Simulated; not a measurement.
**(AlN)3(MgO)1 [0001] superlattice, started as wurtzite: relaxing the cell for a phonon run**

Task: relax (AlN)3(MgO)1 [0001] superlattice, started as wurtzite tightly.

Program: an electronic-structure code. Level of theory: DFT LDA, scalar-relativistic, plane waves, PAW. Results are calculated unless marked as measured.

The structure was built from a prototype and need not be the compound's stable phase.

### Step 1. Set-up

Symmetry: P3m1, No. 156, trigonal system. The conventional cell has a = 3.153 Å, b = 3.153 Å, c = 10.020 Å, α = 90.00°, β = 90.00°, γ = 120.00°. Al has 1 N at 1.88 Å and 3 O at 1.92 Å nearest. Al has 4 N at 1.88 to 1.92 Å nearest. Mg has 1 O at 1.88 Å and 3 N at 1.92 Å nearest. Nearest to N lie 4 Al at 1.88 to 1.92 Å. Nearest to N lie 4 Al at 1.88 to 1.92 Å. Farther neighbours and most contacts between anions are not listed.

### Step 2. Probe on a coarse mesh

First a cheap look: the gap decides the mesh and the occupations, the pressure tells how far the cell has to move.

input.yaml

```yaml
crystal:
  lattice:
    - [3.1525, 0.0, 0.0]
    - [-1.57625, 2.73015, 0.0]
    - [0.0, 0.0, 10.02]
  atoms:
    - { symbol: Al, position: [0.333333, 0.666667, 0.0] }
    - { symbol: Al, position: [0.666667, 0.333333, 0.25] }
    - { symbol: Al, position: [0.333333, 0.666667, 0.5] }
    - { symbol: Mg, position: [0.666667, 0.333333, 0.75] }
    - { symbol: "N", position: [0.333333, 0.666667, 0.1875] }
    - { symbol: "N", position: [0.666667, 0.333333, 0.4375] }
    - { symbol: "N", position: [0.333333, 0.666667, 0.6875] }
    - { symbol: O, position: [0.666667, 0.333333, 0.9375] }
kpoints:
  mp_grid: { grid: [6, 6, 2] }
hamiltonian:
  xc: lda
scf:
  occupations: { method: gaussian, width: 0.1 }
output:
  forces: true
  stress: true
  eigenvalues: true
```

Run with:

```
$ dft run input.yaml --threads 8 --pin off --max-ram 14336MiB --backend cpu --events-out ev --progress --plain --runs-dir out
```

Numbers of over 12 decimals in the logs are rounded to 6 here.

The log of the run:

```text
[...]
k-point 0: bands = [... 16 lower, 6.7026, 6.7026, 8.1218, 9.2507, 9.2507, 11.1020, 12.6382, 14.2915, ... 4 higher]
  k-point 1: bands = [... 16 lower, 6.7025, 6.7025, 8.7252, 9.2508, 9.2508, 10.7855, 12.6355, 14.5766, ... 4 higher]
  k-point 2: bands = [... 16 lower, 6.4630, 6.7229, 8.1870, 9.1047, 9.1525, 11.9292, 12.9592, 13.9887, ... 4 higher]
  k-point 13: bands = [... 16 lower, 4.9247, 6.5929, 6.9606, 7.3369, 10.4800, 12.9703, 13.1525, 13.2870, ... 4 higher]
[key lines of the parts left out:]
SCF converged after 10 iterations
Free energy (F): -5126.123597 eV
Fermi energy:    9.162422 eV
P = ⅓ Tr σ = -1.2197 GPa (-12.197 kbar)
```

Run time: 1.1 s. Hardware: 8 threads of Arm Neoverse V2, shared host; peak memory 0.38 GiB.

Numbers from this step:

```
pressure          : -1.220 GPa
volume per atom   : 10.78 Å³
gap on the k-mesh : 0 eV
```

The coarse mesh shows no gap and a pressure of -1.2 GPa.

### Step 3. Rough relaxation

A rough relaxation comes first, because large forces or stress need no tight tolerances yet.

input.yaml, as its differences from that of step 2:

```diff
@@ -15,3 +15,3 @@
 kpoints:
-  mp_grid: { grid: [6, 6, 2] }
+  mp_grid: { grid: [9, 9, 2] }
 hamiltonian:
@@ -24 +24,6 @@
   eigenvalues: true
+relax:
+  adjacent_minimum: "off"
+  f_tol: 0.05
+  max_steps: 80
+  cell: { stress_tol: 0.5 }
```

The log of the run:

```text
[...]
Crystal: 8 atoms, lattice volume = 86.240 Å³
Basis set: ecut = 420 eV, 1665 PW (Γ)
Bands: 28, of which v1, the nominal top of the filled ones, is band 20 counted from 1 (19 counted from 0)
Symmetry: 6 space group operations
[...]
k-points: 24 of 162 (time reversal used)
[...]
atoms:
    - { symbol: Al, position: [0.333333, 0.666667, -0.040932] }
    - { symbol: Al, position: [0.666667, 0.333333, 0.224304] }
    - { symbol: Al, position: [0.333333, 0.666667, 0.490896] }
    - { symbol: Mg, position: [0.666667, 0.333333, 0.717504] }
    - { symbol: N, position: [0.333333, 0.666667, 0.195155] }
    - { symbol: N, position: [0.666667, 0.333333, 0.457375] }
    - { symbol: N, position: [0.333333, 0.666667, 0.730800] }
    - { symbol: O, position: [0.666667, 0.333333, 0.974899] }
[key lines of the parts left out:]
SCF converged after 4 iterations
Free energy (F): -5127.555958 eV
Fermi energy:    9.503805 eV
P = ⅓ Tr σ = 0.0373 GPa (0.373 kbar)
```

Wall time 12 s (8 threads); peak memory 0.44 GiB; 81 s of CPU time.

Relaxation path:

| step | energy less that of the first step (eV) | largest force component (eV/Å) | pressure (GPa) | volume (Å³) |
| --- | --- | --- | --- | --- |
| 1 | 0.0000 | 3.3258 | -1.24 | 86.24 |
| 2 | -0.3271 | 2.0978 | -1.48 | 85.93 |
| 3 | -0.6777 | 0.9969 | 0.77 | 84.06 |
| 4 | -0.7878 | 0.9932 | 0.47 | 83.40 |
| 5 | -1.1567 | 0.8485 | -0.94 | 81.54 |
| 6 | -1.1618 | 2.1860 | 4.80 | 78.54 |
| 7 | -1.3021 | 0.6595 | 0.79 | 79.83 |
| 8 | -1.3757 | 0.2771 | -0.19 | 79.54 |
| 9 | -1.3818 | 0.2446 | 0.99 | 79.01 |
| 10 | -1.3862 | 0.0354 | 0.01 | 79.29 |
| 11* | -1.4135 | 0.0347 | 0.35 | 79.29 |
| 12 | -1.4147 | 0.0916 | 0.12 | 79.32 |
| 13 | -1.4148 | 0.0244 | 0.03 | 79.38 |
| 14* | -1.4152 | 0.0245 | 0.04 | 79.38 |

Relaxation steps marked * repeat the geometry before them on a plane-wave basis chosen anew for their cell, so energy and pressure can jump there. Relaxation step 6 was tried and not accepted.

The run keeps the 6 symmetry operations that it works with, so distortions that break them were not tested.

| cell as run | before | after | change |
| --- | --- | --- | --- |
| a (Å) | 3.152 | 3.340 | +6.0 % |
| b (Å) | 3.153 | 3.340 | +6.0 % |
| c (Å) | 10.020 | 8.214 | -18.0 % |
| volume (Å³/atom) | 10.78 | 9.92 | -8.0 % |

The atoms that moved most (Å, as changes of fractional coordinates times the final cell):

| atom | dx | dy | dz | length |
| --- | --- | --- | --- | --- |
| N7 | 0.000 | 0.000 | 0.356 | 0.356 |
| Al1 | 0.000 | 0.000 | -0.336 | 0.336 |
| O8 | 0.000 | 0.000 | 0.307 | 0.307 |
| Mg4 | 0.000 | 0.000 | -0.267 | 0.267 |
| Al2 | 0.000 | 0.000 | -0.211 | 0.211 |
| N6 | 0.000 | 0.000 | 0.163 | 0.163 |
| Al3 | 0.000 | 0.000 | -0.075 | 0.075 |
| N5 | 0.000 | 0.000 | 0.063 | 0.063 |

A gap read on the k-mesh alone can miss the band edges.

This step gave:

```
pressure           : 0.03735 GPa
gap on the k-mesh  : 3.042 eV
volume per atom    : 9.922 Å³
direct gap on mesh : 3.042 eV
```

In this step the volume went from 10.78 to 9.92 Å³/atom.

### Step 4. Bringing the structure to rest

Harmonic phonons are second derivatives at a point where the forces vanish, and they are wanted at zero stress, so atoms and cell are relaxed first.

input.yaml

```yaml
crystal:
  lattice:
    - [3.3404275921, 0.0, 0.0]
    - [-1.6702137961, 2.8928951543, 0.0]
    - [0.0, 0.0, 8.2141011205]
  atoms:
    - { symbol: Al, position: [0.3333333333, 0.6666666667, -0.0409317736] }
    - { symbol: Al, position: [0.6666666667, 0.3333333333, 0.2243035134] }
    - { symbol: Al, position: [0.3333333333, 0.6666666667, 0.4908958945] }
    - { symbol: Mg, position: [0.6666666667, 0.3333333333, 0.7175041022] }
    - { symbol: "N", position: [0.3333333333, 0.6666666667, 0.1951546875] }
    - { symbol: "N", position: [0.6666666667, 0.3333333333, 0.4573746713] }
    - { symbol: "N", position: [0.3333333333, 0.6666666667, 0.7307996604] }
    - { symbol: O, position: [0.6666666667, 0.3333333333, 0.9748992443] }
kpoints:
  mp_grid: { grid: [9, 9, 4] }
hamiltonian:
  xc: lda
scf:
  occupations: { method: gaussian, width: 0.02 }
output:
  forces: true
  stress: true
  eigenvalues: true
relax:
  adjacent_minimum: "off"
  f_tol: 0.005
  max_steps: 80
  cell: { stress_tol: 0.05 }
```

The log of the run:

```text
[...]
Crystal: 8 atoms, lattice volume = 79.377 Å³
Basis set: ecut = 420 eV, 1563 PW (Γ)
Bands: 28, of which v1, the nominal top of the filled ones, is band 20 counted from 1 (19 counted from 0)
Symmetry: 6 space group operations
[...]
k-points: 43 of 324 (time reversal used)
[...]
SCF iter   1: F=—  HF=-5127.586609 eV  |F-HF|=—  |Δ(HF+E_count)|=         —  Δρ=1.01e-2  dr2=8.46e-2  ethr=1.77e-3  ⟨swp⟩=7.4  Hψ=6571  notcnv=0  defer=3
[...]
SCF iter   8: F=-5127.556491 eV  HF=-5127.556491 eV  |F-HF|=2.93e-9  |Δ(HF+E_count)|=   7.54e-8  Δρ=4.11e-6  dr2=1.31e-8  ethr=2.50e-10  ⟨swp⟩=9.9  Hψ=5229  notcnv=0
SCF 1 converged in 8 iterations: F = -5127.556491 eV  dr2 = 1.31e-8
[...]
relax step   1: F+E_penalty+E_count = -5127.55649149 eV  Δ(F+E_penalty+E_count) = +0.000e0 eV  max|allowed force component| = 2.401e-2 eV/Å  Δτ_max = 0.0000 Å  P = +0.041 GPa  Ω = 79.377 Å³  (8 SCF iters, dr2 threshold 1.00e-7 eV, accepted)
Crystal: 8 atoms, lattice volume = 79.384 Å³
[...]
SCF iter   4: F=-5127.556500 eV  HF=-5127.556500 eV  |F-HF|=5.98e-9  |Δ(HF+E_count)|=   4.38e-8  Δρ=3.45e-6  dr2=1.13e-8  ethr=9.01e-11  ⟨swp⟩=4.2  Hψ=3835  notcnv=0
SCF 2 converged in 4 iterations: F = -5127.556500 eV  dr2 = 1.13e-8
relax step   2: F+E_penalty+E_count = -5127.55649955 eV  Δ(F+E_penalty+E_count) = -8.062e-6 eV  max|allowed force component| = 1.264e-2 eV/Å  Δτ_max = 0.0008 Å  P = +0.021 GPa  Ω = 79.384 Å³  energy of the carried Pulay correction = -2.950e-5 eV  (4 SCF iters, dr2 threshold 3.60e-8 eV, accepted)
Crystal: 8 atoms, lattice volume = 79.393 Å³
[...]
SCF iter   5: F=-5127.556476 eV  HF=-5127.556476 eV  |F-HF|=1.31e-9  |Δ(HF+E_count)|=   3.77e-9  Δρ=1.59e-6  dr2=1.66e-9  ethr=2.49e-11  ⟨swp⟩=4.0  Hψ=3810  notcnv=0
SCF 3 converged in 5 iterations: F = -5127.556476 eV  dr2 = 1.66e-9
relax step   3: F+E_penalty+E_count = -5127.55647645 eV  Δ(F+E_penalty+E_count) = +2.311e-5 eV  max|allowed force component| = 6.302e-3 eV/Å  Δτ_max = 0.0006 Å  P = -0.005 GPa  Ω = 79.393 Å³  energy of the carried Pulay correction = -7.038e-5 eV  (5 SCF iters, dr2 threshold 9.98e-9 eV, accepted)
[...]
relax step   4: F+E_penalty+E_count = -5127.55650911 eV  Δ(F+E_penalty+E_count) = -3.267e-5 eV  max|allowed force component| = 1.315e-2 eV/Å  Δτ_max = 0.0010 Å  P = +0.031 GPa  Ω = 79.385 Å³  energy of the carried Pulay correction = -3.488e-5 eV  (6 SCF iters, dr2 threshold 2.48e-9 eV, rejected (line search))
[...]
relax step   5: F+E_penalty+E_count = -5127.55648225 eV  Δ(F+E_penalty+E_count) = -5.804e-6 eV  max|allowed force component| = 1.311e-3 eV/Å  Δτ_max = 0.0005 Å  P = +0.002 GPa  Ω = 79.393 Å³  energy of the carried Pulay correction = -6.890e-5 eV  (7 SCF iters, accepted)
[...]
SCF iter   4: F=-5127.556497 eV  HF=-5127.556497 eV  |F-HF|=5.46e-12  |Δ(HF+E_count)|=  1.18e-11  Δρ=1.07e-7  dr2=6.38e-12  ethr=1.00e-12  ⟨swp⟩=4.6  Hψ=4088  notcnv=0
SCF 6 converged in 4 iterations: F = -5127.556497 eV  dr2 = 6.38e-12
relax step   6: F+E_penalty+E_count = -5127.55649734 eV  Δ(F+E_penalty+E_count) = -1.509e-5 eV  max|allowed force component| = 1.321e-3 eV/Å  Δτ_max = 0.0000 Å  P = +0.002 GPa  Ω = 79.393 Å³  stress off target by 1.35e-2 GPa  SCF on the basis re-selected at this cell (its energy is not comparable with the rows above)  (4 SCF iters)
[...]
SCF converged after 4 iterations
Free energy (F): -5127.556497 eV
[...]
Internal energy: -5127.556497 eV  (E = F + TS)
E sigma→0 (E₀):  -5127.556497 eV
Fermi energy:    9.499297 eV
[...]
--- Forces (eV/Å), atoms counted from 1 ---
  atom   1  Al    -0.00000000     0.00000000     0.00028171
  atom   2  Al     0.00000000    -0.00000000     0.00131982
  atom   3  Al    -0.00000000     0.00000000     0.00012040
  atom   4  Mg     0.00000000    -0.00000000     0.00051863
  atom   5  N      0.00000000    -0.00000000    -0.00090973
  atom   6  N     -0.00000000     0.00000000    -0.00041920
  atom   7  N      0.00000000    -0.00000000     0.00039222
  atom   8  O     -0.00000000     0.00000000    -0.00131253
  max |Σ_I F_I| component: 8.68e-6 eV/Å
--- Stress (GPa, compression-positive) ---
       -0.003313      -0.000000      -0.000000
       -0.000000      -0.003313      -0.000000
       -0.000000      -0.000000       0.013470
  P = ⅓ Tr σ = 0.0023 GPa (0.023 kbar)
--- Band table (eV; the first three rows and the last of 43) ---
  k-point 0: bands = [... 16 lower, 6.8398, 7.8861, 7.8861, 7.9781, 11.0205, 13.3393, 13.9020, 15.4416, ... 4 higher]
  k-point 1: bands = [... 16 lower, 6.8530, 7.5496, 7.8829, 7.8829, 11.3873, 13.1245, 13.7616, 15.6520, ... 4 higher]
  k-point 2: bands = [... 16 lower, 6.8665, 6.8665, 7.8800, 7.8800, 11.8927, 12.6740, 13.7383, 15.8108, ... 4 higher]
  k-point 42: bands = [... 16 lower, 6.2649, 6.5634, 6.9533, 7.2972, 13.5710, 14.8179, 15.0708, 16.1472, ... 4 higher]
--- Relaxed structure (5 steps of the walk, 4 accepted, 1 SCFs on fresh bases) ---
[...]
cell:  # Å, volume = 79.3931 Å³
    - [3.341310, 2.8875080441671338e-11, 0]
    - [-1.670655, 2.893659, 0]
    - [0, 0, 8.211429]
  atoms:
    - { symbol: Al, position: [0.333333, 0.666667, -0.040930] }
    - { symbol: Al, position: [0.666667, 0.333333, 0.224471] }
    - { symbol: Al, position: [0.333333, 0.666667, 0.490897] }
    - { symbol: Mg, position: [0.666667, 0.333333, 0.717490] }
    - { symbol: N, position: [0.333333, 0.666667, 0.195127] }
    - { symbol: N, position: [0.666667, 0.333333, 0.457490] }
    - { symbol: N, position: [0.333333, 0.666667, 0.730664] }
    - { symbol: O, position: [0.666667, 0.333333, 0.974790] }
```

Elapsed: 7.6 s, on 8 threads; peak memory 0.46 GiB; 49 s of CPU time.

Little changed from the start: no atom moved by 0.005 Å and no cell edge by 0.1 %.

Numbers from this step:

```
pressure        : 0.002281 GPa
volume per atom : 9.924 Å³
```

In this step the volume went from 9.92 to 9.92 Å³/atom.

### Step 5. Relaxing to small forces for the phonons

Phonons need a cell at rest on their own settings, so the relaxation is repeated with tight tolerances on forces and stress, using the mesh and the filling of the phonon run that follows.

input.yaml

```yaml
crystal:
  lattice:
    - [3.3413095283, 0.0, 0.0]
    - [-1.6706547642, 2.8936589334, 0.0]
    - [0.0, 0.0, 8.211429083]
  atoms:
    - { symbol: Al, position: [0.3333333333, 0.6666666667, -0.0409298827] }
    - { symbol: Al, position: [0.6666666667, 0.3333333333, 0.2244709041] }
    - { symbol: Al, position: [0.3333333333, 0.6666666667, 0.4908966344] }
    - { symbol: Mg, position: [0.6666666667, 0.3333333333, 0.717490083] }
    - { symbol: "N", position: [0.3333333333, 0.6666666667, 0.1951272105] }
    - { symbol: "N", position: [0.6666666667, 0.3333333333, 0.4574902326] }
    - { symbol: "N", position: [0.3333333333, 0.6666666667, 0.7306643852] }
    - { symbol: O, position: [0.6666666667, 0.3333333333, 0.9747904329] }
kpoints:
  mp_grid: { grid: [9, 9, 4] }
hamiltonian:
  xc: lda
scf:
  occupations: { method: fixed }
output:
  forces: true
  stress: true
  eigenvalues: true
relax:
  adjacent_minimum: "off"
  f_tol: 0.001
  max_steps: 60
  cell: { stress_tol: 0.01 }
```

The log of the run:

```text
[...]
Crystal: 8 atoms, lattice volume = 79.393 Å³
Basis set: ecut = 420 eV, 1563 PW (Γ)
Bands: 28, of which v1, the nominal top of the filled ones, is band 20 counted from 1 (19 counted from 0)
Symmetry: 6 space group operations
[...]
k-points: 43 of 324 (time reversal used)
[...]
atoms:
    - { symbol: Al, position: [0.333333, 0.666667, -0.040933] }
    - { symbol: Al, position: [0.666667, 0.333333, 0.224483] }
    - { symbol: Al, position: [0.333333, 0.666667, 0.490920] }
    - { symbol: Mg, position: [0.666667, 0.333333, 0.717503] }
    - { symbol: N, position: [0.333333, 0.666667, 0.195106] }
    - { symbol: N, position: [0.666667, 0.333333, 0.457490] }
    - { symbol: N, position: [0.333333, 0.666667, 0.730666] }
    - { symbol: O, position: [0.666667, 0.333333, 0.974765] }
[key lines of the parts left out:]
SCF converged after 5 iterations
Free energy (F): -5127.556490 eV
Fermi energy:    7.977722 eV
P = ⅓ Tr σ = -0.0004 GPa (-0.004 kbar)
```

The job ended after 6.1 s (8 threads; peak memory 0.45 GiB; 40 s of CPU time).

Little changed from the start: no atom moved by 0.005 Å and no cell edge by 0.1 %.

This step gave:

* pressure: -3.64e-4 GPa
* gap on the k-mesh: 3.043 eV
* direct gap on mesh: 3.043 eV

The largest force component left is 0.84 meV/Å and the pressure is 0.000 GPa, within the tolerances set. The cell now holds 9.92 Å³/atom.

### Step 6. Outcome

| Property | Result |
| --- | --- |
| space group after relaxation (within 0.01 Å) | P3m1 |
| lattice constant a | 3.341 Å |
| lattice constant b | 3.341 Å |
| lattice constant c | 8.212 Å |
| volume per atom | 9.92 Å³ |
| gap on the k-mesh | 3.04 eV |

In words: The largest force component left is 0.84 meV/Å and the pressure is 0.000 GPa, within the tolerances set. The cell now holds 9.92 Å³/atom. The relaxation keeps the symmetry of its start, so it says nothing on stability against lower symmetry. The starting cell was built on a prototype and not taken from a measurement, so the phase need not exist.

[Logs are printed without paths, hosts, clocks, repeated set-up lines and the standing remarks that a program may print on its own settings, such as how far it seeks lower states.]

[Hosts, paths, dates, database ids (printed as entryN), source tags and the programs' standing remarks are cut or masked in the printed files.]
